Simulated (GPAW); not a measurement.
# 1 ML Fe on Ir(111), fcc site, 3 substrate layers: which magnetic order is lowest

Wanted: the moments of 1 ML Fe on Ir(111), fcc site, 3 substrate layers and the energy of each order that was tried.

Method: PBE; plane waves with GPAW's PAW setups, scalar-relativistic, in GPAW 26.7.0.

**1. The starting structure**

The cell holds 4 atoms: 3 Ir and 1 Fe. Its edges and angles: a = 2.709 Å, b = 2.709 Å, c = 20.519 Å, α = 90.0°, β = 90.0°, γ = 120.0°. pseudomorphic film on the substrate's lattice, hard-sphere layer spacings, unrelaxed, 14 A of vacuum. Vacuum lies along c.

Structure file:

```
Ir Fe
1.0
     2.70907    0.00000    0.00000
    -1.35453    2.34612    0.00000
     0.00000    0.00000   20.51899
Ir Fe
3 1
Direct
  0.00000 0.00000 0.34115
  0.66667 0.33333 0.44895
  0.33333 0.66667 0.55675
  0.00000 0.00000 0.65885
```

**2. Order 1, typed as ferro +**

Parallel moments need no larger cell; this start tests for a ferromagnetic state only.

The input, order1.py:

```python
import json
import numpy as np
from ase import Atoms
from ase.parallel import paropen, parprint
from gpaw import GPAW

atoms = Atoms(['Ir', 'Ir', 'Ir', 'Fe'],
    cell=[[2.709068, 0.0, 0.0],
         [-1.354534, 2.346121, 0.0],
         [0.0, 0.0, 20.518987]],
    scaled_positions=[[0.0, 0.0, 0.341147],
         [0.666667, 0.333333, 0.448947],
         [0.333333, 0.666667, 0.556747],
         [0.0, 0.0, 0.658853]],
    pbc=True,
    magmoms=[0.0, 0.0, 0.0, 2.8])
atoms.calc = GPAW(mode={'name': 'pw', 'ecut': 500},
    xc='PBE',
    kpts={'size': (14, 14, 1), 'gamma': True},
    occupations={'name': 'fermi-dirac', 'width': 0.05},
    convergence={'density': 1e-05, 'energy': 1e-05},
    maxiter=250,
    symmetry={'tolerance': 1e-4},
    txt='order1.txt')
e = atoms.get_potential_energy(force_consistent=True)
res = {'free_energy': e, 'energy_sigma0': atoms.get_potential_energy(), 'fermi_energy': atoms.calc.get_fermi_level()}
res['moments'] = atoms.get_magnetic_moments().tolist()
res['total'] = atoms.get_magnetic_moment()
parprint('site moments (muB):', np.round(res['moments'], 3))
parprint(f"total moment: {res['total']:.3f} muB")
parprint(f'free energy: {e:.6f} eV')
atoms.calc.write('order1.gpw')
with paropen('results.json', 'w') as f:
    json.dump(res, f)
```

The run is started by

```
$ OMP_NUM_THREADS=1 mpirun -n 4 gpaw python order1.py > order1.log
```

Numbers of over 12 decimals in the logs are rounded to 6 here.

What it wrote:

```text
site moments (muB): [-0.023 -0.08   0.027  2.727]
total moment: 2.723 muB
free energy: -35.256350 eV

--- order1.txt ---
Input parameters:
  mode=PW(ecut=500),
  convergence={'density': 1e-05, 'energy': 1e-05},
  kpts=MonkhorstPack(size=(14, 14, 1), gamma=True),
  maxiter=250,
  occupations=Occupations(name='fermi-dirac', width=0.05),
  symmetry=Symmetry(tolerance=0.0001),
  xc=XC(name='PBE')

Diagonalizing LCAO Hamiltonian
Converting LCAO to pw mode

       Fe

        Ir

           Ir

       Ir

Atoms  # Å, Bohr magnetons
|   | symbol |         x |        y |         z |    initial magnetic moments |
|---|--------|-----------|----------|-----------|-----------------------------|
| 0 |     Ir |  0.000000 | 0.000000 |  6.999991 | ( 0.0000,  0.0000,  0.0000) |
| 1 |     Ir |  1.354535 | 0.782040 |  9.211938 | ( 0.0000,  0.0000,  0.0000) |
| 2 |     Ir | -0.000001 | 1.564081 | 11.423884 | ( 0.0000,  0.0000,  0.0000) |
| 3 |     Fe |  0.000000 | 0.000000 | 13.518996 | ( 0.0000,  0.0000,  2.8000) |

Unit cell  # Å
| periodic |         x |        y |         z |   lengths |     angles |
|----------|-----------|----------|-----------|-----------|------------|
|      yes |  2.709068 | 0.000000 |  0.000000 |  2.709068 |  90.000000 |
|      yes | -1.354534 | 2.346121 |  0.000000 |  2.709067 |  90.000000 |
|      yes |  0.000000 | 0.000000 | 20.518987 | 20.518987 | 120.000007 |

Number of symmetries: 6

BZ-sampling:
  Number of BZ points: 196
  Number of IBZ points: 24

  Monkhorst-Pack size: [14, 14, 1]
  Monkhorst-Pack shift: [0.035714, 0.035714, 0.0]

K-points  # in reciprocal-cell coordinates
|     |                                coordinates |     weight |
|-----|--------------------------------------------|------------|
|   0 | (  0.00000000,   0.00000000,   0.00000000) | 0.00510204 |
|   1 | (  0.07142857,   0.00000000,   0.00000000) | 0.03061224 |
|   2 | (  0.14285714,  -0.07142857,   0.00000000) | 0.03061224 |
|   3 | (  0.14285714,   0.00000000,   0.00000000) | 0.03061224 |
|   4 | (  0.21428571,  -0.07142857,   0.00000000) | 0.06122449 |
|   5 | (  0.21428571,   0.00000000,   0.00000000) | 0.03061224 |
|   6 | (  0.28571429,  -0.14285714,   0.00000000) | 0.03061224 |
|   7 | (  0.28571429,  -0.07142857,   0.00000000) | 0.06122449 |
|   8 | (  0.28571429,   0.00000000,   0.00000000) | 0.03061224 |
|   9 | (  0.35714286,  -0.14285714,   0.00000000) | 0.06122449 |
| ... |                                            |            |
|  23 | (  0.50000000,   0.50000000,   0.00000000) | 0.01530612 |

Plane wave coefficients: 3363
Cutoff: 500.0 eV

Spin-components: 2 (collinear spins)
Bands:           38
Projectors:      24
Spin-degeneracy: 1
Datatype:        complex128

Parallelization:
  kpt:    4
  domain: 1
  band:   1

Density:
  Valence electrons: 53.0
  Components: 2
  Grid points: [ 14  14 108]
  Charge: 0.0  # |e|

Potential:
  Grid points: [ 14  14 108]

species:
  Ir:
    name:    Iridium
    Z:       77.0
    valence: 15
    core:    62
    charge:  0.0  # [|e|]
    compensation charges:
      type: gauss
      rc: 0.40  # [Å]
      lmax: 2
    cutoffs:
      filter: 2.40  # [Å]
      core: 2.36  # [Å]
    projectors
    | kind |    occ | energy [eV] | rcut [Å] |
    |------|--------|-------------|----------|
    |   6s |  2.000 |      -6.307 |    1.296 |
    |   5p |  6.000 |     -54.741 |    1.328 |
    |   6p |  0.000 |      -1.224 |    1.328 |
    |   5d |  7.000 |      -7.169 |    1.286 |
    |    s |        |      20.905 |    1.296 |
    |    d |        |      20.043 |    1.286 |

    Using partial waves for Ir as LCAO basis

  Fe:
    name:    Iron
    Z:       26.0
    valence: 8
    core:    18
    charge:  0.0  # [|e|]
    compensation charges:
      type: gauss
      rc: 0.33  # [Å]
      lmax: 2
    cutoffs:
      filter: 2.06  # [Å]
      core: 2.67  # [Å]
    projectors
    | kind |    occ | energy [eV] | rcut [Å] |
    |------|--------|-------------|----------|
    |   4s |  2.000 |      -5.291 |    1.164 |
    |   4p |  0.000 |      -1.326 |    1.058 |
    |   3d |  6.000 |      -7.505 |    1.058 |
    |    s |        |      21.920 |    1.164 |
    |    p |        |      25.885 |    1.058 |
    |    d |        |      19.706 |    1.058 |

    Using partial waves for Fe as LCAO basis

Reference energy: -1488074.002607  # eV

eigensolver:
  PPCG
  Converge bands: occupied
  niter=2

density mixing:
  MSR1-Mixer
  Pratt-step length: 0.05
  Maximum mixing coefficient: 0.75
  Old densities: 10
  SVD Regularization: 0.005
  Good broyden scale: 1.0
  Trust region scale: 1.0
  Backstep threshold: 4.0
  History deletion threshold: 6.0
  Fourier metric: weight=20.0, sigma=0.015

occupation numbers:
  Fermi-Dirac:
    width: 0.0500  # eV

poisson solver:
  ecut: 4000.0  # eV

xc functional:
  name: PBE with 2 nearest neighbor stencil

convergence criteria:
- Maximum integral of absolute [dens]ity change: 1e-05 electrons / valence electron
- Maximum [total energy] change in last 3 cyles: 1e-05 eV / valence electron
- Maximum integral of absolute [eigenst]ate change: 4e-08 eV^2 / valence electron
maximum number of iterations: 250

SCF iterations
|iter     |      energy | eigst |  dens |  magmom |
|---------|-------------|-------|-------|---------|
|iter:   1|       0s |  -37.669408 | +0.27 |       |  +2.8021|
|iter:   2|       3s |  -60.646442 | -0.70 | -0.88 |  +2.7243|
|iter:   3|       5s |  -35.935210 | -1.16 | -0.59 |  +2.7365|
|iter:   4|       8s |  -35.547515 | -2.41 | -1.17 |  +2.7490|
|iter:   5|      10s |  -35.361339 | -2.49 | -1.26 |  +2.7387|
|iter:   6|      12s |  -35.252448 | -2.29 | -1.37 |  +2.7314|
|iter:   7|      15s |  -35.143996 | -2.20 | -1.43 |  +2.7245|
|iter:   8|      17s |  -35.149261 | -2.93 | -1.59 |  +2.7119|
|iter:   9|      19s |  -35.165093 | -2.89 | -1.62 |  +2.7054|
|iter:  10|      22s |  -35.190689 | -2.70 | -1.74 |  +2.6831|
|iter:  11|      24s |  -35.197504 | -3.30 | -1.80 |  +2.6675|
|iter:  12|      26s |  -35.215947 | -3.32 | -1.92 |  +2.6504|
|iter:  13|      29s |  -35.230274 | -3.19 | -2.06 |  +2.6405|
|iter:  14|      31s |  -35.233194 | -3.52 | -2.20 |  +2.6463|
|iter:  15|      33s |  -35.233761 | -3.95 | -2.20 |  +2.6772|
|iter:  16|      36s |  -35.235206 | -4.02 | -2.51 |  +2.7147|
|iter:  17|      38s |  -35.235363 | -4.46 | -2.70 |  +2.7356|
|iter:  18|      40s |  -35.235390c| -4.71 | -3.04 |  +2.7371|
|iter:  19|      43s |  -35.235131c| -5.26 | -2.99 |  +2.7354|
|iter:  20|      45s |  -35.235151c| -6.11 | -3.51 |  +2.7322|
|iter:  21|      48s |  -35.235141c| -6.64 | -3.84 |  +2.7294|
|iter:  22|      50s |  -35.235146c| -6.77 | -4.05 |  +2.7271|
|iter:  23|      52s |  -35.235148c| -6.88 | -4.11 |  +2.7243|
|iter:  24|      55s |  -35.235146c| -7.38 | -4.11 |  +2.7235|
|iter:  25|      56s |  -35.235139c| -7.70c| -4.38 |  +2.7230|
|iter:  26|      59s |  -35.235147c| -8.17c| -4.50 |  +2.7230|
|iter:  27|      60s |  -35.235146c| -7.69c| -4.89 |  +2.7229|
|iter:  28|      61s |  -35.235145c| -8.32c| -4.94 |  +2.7229|
|iter:  29|      62s |  -35.235145c| -8.87c| -5.42c|  +2.7229|

Converged in 29 steps
Energy contributions relative to reference atoms: (reference = -1488074.002607)

Energy contributions:
  Kinetic:          17.504096
  Coulomb:         -15.882147
  Zero:             -0.606691
  External:          0.000000
  Xc:              -36.229198
  Entropy:          -0.042410
  Spinorbit:         0.000000
  ----------------------------
  Free energy:     -35.256350
  Extrapolated:    -35.235145

dipole moment: (-8.193211, -14.221520, 0.062066)  # |e|*Ang

Total magnetic moment: (0.000000, 0.000000, 2.722863)

Local magnetic moments
|        x |        y |         z |
|----------|----------|-----------|
| 0.000000 | 0.000000 | -0.023415 |  # Ir   0
| 0.000000 | 0.000000 | -0.079651 |  # Ir   1
| 0.000000 | 0.000000 |  0.027067 |  # Ir   2
| 0.000000 | 0.000000 |  2.726609 |  # Fe   3

Fermi level: 2.855
Eigenvalues  # (at kpt = [0.000, 0.000, 0.000])
| band index |      eig [eV] | occ [0-1] |      eig [eV] | occ [0-1] |
|------------|---------------|-----------|---------------|-----------|
|          0 |       -47.097 |     1.000 |       -47.151 |     1.000 |
|        ... |               |           |               |           |
|         21 |         0.041 |     1.000 |         1.633 |     1.000 |
|         22 |         0.475 |     1.000 |         1.633 |     1.000 |
|         23 |         0.475 |     1.000 |         1.818 |     1.000 |
|         24 |         1.212 |     1.000 |         2.172 |     1.000 |
|         25 |         1.212 |     1.000 |         2.172 |     1.000 |
|         26 |         1.831 |     1.000 |         2.712 |     0.946 |
|         27 |         1.831 |     1.000 |         3.183 |     0.001 |
|         28 |         2.062 |     1.000 |         3.187 |     0.001 |
|         29 |         2.557 |     0.997 |         3.187 |     0.001 |
|         30 |         2.557 |     0.997 |         3.545 |     0.000 |
|         31 |         2.996 |     0.056 |         3.545 |     0.000 |
|         32 |         3.549 |     0.000 |         4.301 |     0.000 |
|         33 |         3.549 |     0.000 |         4.302 |     0.000 |
|         34 |         7.351 |     0.000 |         7.505 |     0.000 |
|         35 |         7.919 |     0.000 |         7.954 |     0.000 |
|         36 |         9.228 |     0.000 |         9.314 |     0.000 |
|         37 |        10.522 |     0.000 |        10.680 |     0.000 |

No gap
No difference between direct/indirect transitions
```

It took 68 s on 4 MPI ranks of Arm Neoverse V1, shared host; peak memory 0.94 GiB.

Spin moment in the augmentation sphere by atom:

| atom | spin moment in the augmentation sphere (μB) |
| --- | --- |
| Ir1 | -0.02 |
| Ir2 | -0.08 |
| Ir3 | 0.03 |
| Fe4 | 2.73 |

This step gave:

```yaml
magnetization: 2.723 μB
final_state: ferromagnetic
```

After 29 cycles the largest moment stands at 2.73 μB.

[end of part 1 of 2]

[Logs and program files are shortened in this print: banners, set-up blocks, solver, clock and traceback lines can be left out without a mark of their own.]

[Logs are printed without paths, hosts, clocks, repeated set-up lines and the standing remarks that a program may print on its own settings, such as how far it seeks lower states.]

[Hosts, paths, dates, database ids (printed as entryN), source tags and the programs' standing remarks are cut or masked in the printed files.]

[Where a cell is said to come from a database of computed structures, the database is the Materials Project.]
